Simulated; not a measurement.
Entries from a set of simulations; values are calculated unless marked as measured.

```
! title: The perfect V wire along [110], 11 atoms a period
! method: DFT PBE, plane waves, PAW; relaxation of a wire's period; PAW set soft_1 (and 1 further level or step)
! program: unnamed code
! settings of one run: cutoff 420 eV, 1×1×19 k-mesh, Fermi-Dirac occupations, smearing width 0.05 eV, PAW set soft 1
! cost: 2 runs, 3.2 min in all on 4 threads of Arm Neoverse V2, shared host (the runs of this entry)
! notes: This run has no spin polarisation, although V can carry a moment. Values taken over the cell’s volume include its vacuum.
! cell length, PBE: 3.837 Å
! ballistic conductance by band crossings, a lower bound, PBE: 8 G₀
CELL_PARAMETERS angstrom
12.78000 0.00000 0.00000
0.00000 11.02800 0.00000
0.00000 0.00000 3.83675
ATOMIC_POSITIONS crystal
V 0.27611 0.50002 0.00000
V 0.37845 0.32792 0.00000
V 0.50000 0.50002 0.00000
V 0.62155 0.32792 0.00000
V 0.72389 0.50002 0.00000
V 0.38429 0.50002 0.50000
V 0.50000 0.30425 0.50000
V 0.50000 0.69579 0.50000
V 0.61571 0.50002 0.50000
V 0.37845 0.67212 0.00000
V 0.62155 0.67212 0.00000
```

[Logs are printed without paths, hosts, clocks, repeated set-up lines and the standing remarks that a program may print on its own settings, such as how far it seeks lower states.]

[Hosts, paths, dates, database ids (printed as entryN), source tags and the programs' standing remarks are cut or masked in the printed files.]
